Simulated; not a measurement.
Computed results, one entry a study.

```
! title: 3-layer 1T-SnS2 (AA) in a perpendicular field
! method: plane-wave DFT, PBE-D3(BJ), built-in PAW (and 1 further level or step)
! program: unnamed code
! settings of one run: cutoff 420 eV, 18×18×1 k-mesh, smearing width 0.02585 eV, 3 layers, stack 3-layer 1T-SnS2 (AA), PAW set soft 2
! cost: 12 runs, 19 min in all on 4 threads of Intel Xeon at 2.50GHz (Skylake/Cascade Lake), shared host (the runs of this entry)
! notes: The program’s warnings: xc potential rough in thin density. Semilocal functionals give gaps that are too small, and excitons are not included. Spin-orbit coupling is left out, which matters for the bands of elements this heavy.
! gap without field: 1.46 eV
! ionisation energy, upper face: 6.67 eV
! electron affinity, upper face: 5.21 eV
! equivalent conductor thickness, atoms held: 14.7 Å
CELL_PARAMETERS angstrom
3.66788 0.00000 0.00000
-1.83394 3.17648 0.00000
0.00000 0.00000 32.59404
ATOMIC_POSITIONS crystal
S 0.66667 0.33333 0.27612
Sn 0.00000 0.00000 0.32161
S 0.33333 0.66667 0.36701
S 0.66667 0.33333 0.45462
Sn 0.00000 0.00000 0.50000
S 0.33333 0.66667 0.54538
S 0.66667 0.33333 0.63299
Sn 0.00000 0.00000 0.67839
S 0.33333 0.66667 0.72388
```

[Logs are printed without paths, hosts, clocks, repeated set-up lines and the standing remarks that a program may print on its own settings, such as how far it seeks lower states.]

[Hosts, paths, dates, database ids (printed as entryN), source tags and the programs' standing remarks are cut or masked in the printed files.]

[Maps of the electrostatic potential energy from the program leave out the sawtooth potential of an applied field or a dipole correction, so their vacuum need not be flat; planar profiles and work functions include it.]
